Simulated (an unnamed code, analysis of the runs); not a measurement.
# Scatterers in a linear Cr chain, part 3 of 3

Which defect blocks the current most, and in which spin?

unnamed code; DFT PBE, plane waves, PAW; relaxation of a chain's period (the session's first sound run).

So far, conductance of the junction (G₀): step 4 (the open system, 12 atoms, defect abrupt collinear domain wall) 0.954; step 7 (the open system, 14 atoms, defect NO placed at the side, bridge site) 0.143; step 9 (transmission between the leads, 12 atoms, defect one atom moved sideways, not …) 1.73.

In doubt: warnings of the run leave room for a lower electronic state (steps 4, 6, 7, 9, 11), so energies may not be the lowest and differences between runs may mislead.

**11. A varied input**

This step: DFT PBE, plane waves, PAW; transmission of a junction in a chain; changed: crystal.symmetry = {"detect": false}, hamiltonian.pseudopotentials = {"kind": "paw", "source": "dft"}, scf.mixing.algorithm = "broyden", scf.mixing.beta = 0.2, scf.mixing.ndim = 4 (unnamed code).

The atoms of the transmission run (abrupt collinear domain wall) are kept and the input is varied, to see whether the result depends on it.

The input, input.yaml:

```yaml
crystal:
  lattice:
    - [7.5, 0.0, 0.0]
    - [0.0, 7.5, 0.0]
    - [0.0, 0.0, 33.3232810397]
  atoms:
    - { symbol: Cr, position: [0.5, 0.5, 0.0], spin: 4.18 }
    - { symbol: Cr, position: [0.5, 0.5, 0.083333333], spin: 4.18 }
    - { symbol: Cr, position: [0.5, 0.5, 0.166666667], spin: 4.18 }
    - { symbol: Cr, position: [0.5, 0.5, 0.25], spin: 4.18 }
    - { symbol: Cr, position: [0.5, 0.5, 0.333333333], spin: 4.18 }
    - { symbol: Cr, position: [0.5, 0.5, 0.416666667], spin: 4.18 }
    - { symbol: Cr, position: [0.5, 0.5, 0.5], spin: -4.18 }
    - { symbol: Cr, position: [0.5, 0.5, 0.583333333], spin: -4.18 }
    - { symbol: Cr, position: [0.5, 0.5, 0.666666667], spin: -4.18 }
    - { symbol: Cr, position: [0.5, 0.5, 0.75], spin: -4.18 }
    - { symbol: Cr, position: [0.5, 0.5, 0.833333333], spin: -4.18 }
    - { symbol: Cr, position: [0.5, 0.5, 0.916666667], spin: -4.18 }
  symmetry: { detect: false }
magnetization:
  spin_polarized: true
kpoints:
  mp_grid: { grid: [1, 1, 4] }
scf:
  occupations: { method: fermi_dirac, width: 0.05 }
  mixing: { algorithm: broyden, beta: 0.2, ndim: 4 }
hamiltonian:
  xc: pbe
  pseudopotentials: { kind: paw, source: dft }
output:
  transmission:
    e_range: [-2, 2]
    de: 0.035
    kmesh: [1, 1]
    reduced_basis: true
    leads: [[2, 3], [8, 9]]
  write_potential: true
  write_density: true
  volumetric_format: npy
```

Launch:

```sh
$ dft run input.yaml --threads 4 --pin off --max-ram 8192MiB --backend cpu --events-out ev --progress --plain --runs-dir out
```

Wall time 14 min (4 threads of Arm Neoverse N1, shared host); peak memory 6.8 GiB; 49 min of CPU time.

This step gave:

```
energy at zero smearing                                       : -40492.5433 eV
absolute moment                                               : 60.56 μB
transmission at the energy nearest the Fermi level, spin up   : 0.9505
transmission at the energy nearest the Fermi level, spin down : 0.9516
step of the lead's Hamiltonian                                : 43.5 meV
conductance of the junction                                   : 0.9513 G₀
```

Transmission against energy, zero at the Fermi level:

```tsv
energy (eV)	spin up	spin down
-2.000	0	0
-1.790	0	0
-1.615	0	0
-1.405	0	0
-1.195	0.486	0.433
-0.985	0.735	0.742
-0.810	0.822	0.824
-0.600	0.880	0.869
-0.390	0.913	0.901
-0.215	0.935	0.926
-0.005	0.950	0.952
0.205	0.964	0.971
0.415	0.977	0.985
0.590	0.986	0.993
0.800	0.994	0.998
0.975	0.998	1.000
1.010	0.998	1.000
1.185	0.994	0.997
1.395	0.973	0.985
1.605	0.894	0.932
1.815	0.347	0.367
```

Table of open channels of the lead by energy, zero at the Fermi level:

```tsv
energy (eV)	spin up	spin down
-2.00	1	0
-1.90	1	0
-1.79	1	0
-1.69	1	0
-1.58	1	0
-1.48	3	0
-1.37	3	0
-1.23	4	1
-1.12	4	1
-1.02	4	1
-0.92	4	1
-0.81	6	1
-0.70	6	1
-0.60	6	1
-0.49	4	1
-0.39	4	1
-0.28	4	1
-0.18	3	1
-0.07	3	1
-0.01	3	1
0.07	1	1
0.17	1	1
0.28	1	1
0.38	1	1
0.48	1	1
0.59	1	1
0.69	1	1
0.80	1	1
0.91	1	1
1.01	1	1
1.11	1	1
1.22	1	1
1.36	1	1
1.47	1	1
1.57	1	1
1.68	3	2
1.78	3	4
1.89	2	4
1.99	2	4
```

It took 14 min against 3.8 min for the run it varies, and the conductance is 0.951 G₀ against 0.954 G₀.

Side by side:

```tsv
quantity	this run	the run it varies	difference
absolute moment (μB)	60.563	60.570	-0.00748
transmission at the energy nearest the Fermi level, spin up	0.95046	0.95281	-0.00235
transmission at the energy nearest the Fermi level, spin down	0.95156	0.95364	-0.00208
conductance of the junction (G₀)	0.95133	0.95351	-0.00218
```

**12. Results**

```
conductance of the perfect wire                                                 : 1.95 G₀
conductance, abrupt collinear domain wall                                       : 0.954 G₀
thermopower, abrupt collinear domain wall                                       : -0.667 μV/K
conductance, NO placed at the side, bridge site                                 : 0.143 G₀
thermopower, NO placed at the side, bridge site                                 : -8.06 μV/K
spin polarisation of T at the Fermi level, NO placed at the side, bridge site   : 97.3 %
conductance, one atom moved sideways, not relaxed                               : 1.73 G₀
thermopower, one atom moved sideways, not relaxed                               : 11.4 μV/K
spin polarisation of T at the Fermi level, one atom moved sideways, not relaxed : 43.8 %
```

In words: The lowest conductance comes with NO placed at the side, bridge site (0.143 G₀) and the highest with one atom moved sideways, not relaxed (1.73 G₀). With abrupt collinear domain wall, 50 % of the conductance of that run's own lead (1.89 G₀) is left. With NO placed at the side, bridge site, 7 % of the conductance of that run's own lead (1.91 G₀) is left, so it blocks most of the current. With one atom moved sideways, not relaxed, 88 % of the conductance of that run's own lead (1.96 G₀) is left, so it scatters little at the Fermi level. Transport is coherent and elastic here: the atoms are frozen, so scattering by vibrations plays no part. With NO placed at the side, bridge site several atoms of the wire itself moved far in the relaxation, so the changed stretch between the held leads may scatter as well as the defect. Adsorbates are named by the site where they were placed; the distances after each relaxation show where they ended. No search over magnetic orders was made; another may lie lower. In 3 runs the program finds the step of the lead's Hamiltonian too large, so longer leads may change the transmission. One term of the program's error estimate for a conductance, of a junction or of the perfect wire, reaches 18 % in this session. The program warns that another magnetic order came up in at least one run, so relaxation and transmission may not share one magnetic state, and it may not be the lowest. For the perfect chain only parallel moments were started; its antiparallel and spiral orders were not tested. The program marked the mesh across the current as unconverged: one point across may be too few, as where atoms come near their images or a face has no vacuum. Conductances of a perfect chain off the multiples of half a G0 come from band edges within the thermal window; the square box also splits pairs of bands that an isolated chain keeps degenerate, which moves such edges. The lead's cell of one atom keeps the chain straight and evenly spaced; a zigzag or dimerised form may lie lower.

[Logs are printed without paths, hosts, clocks, repeated set-up lines and the standing remarks that a program may print on its own settings, such as how far it seeks lower states.]

[Hosts, paths, dates, database ids (printed as entryN), source tags and the programs' standing remarks are cut or masked in the printed files.]
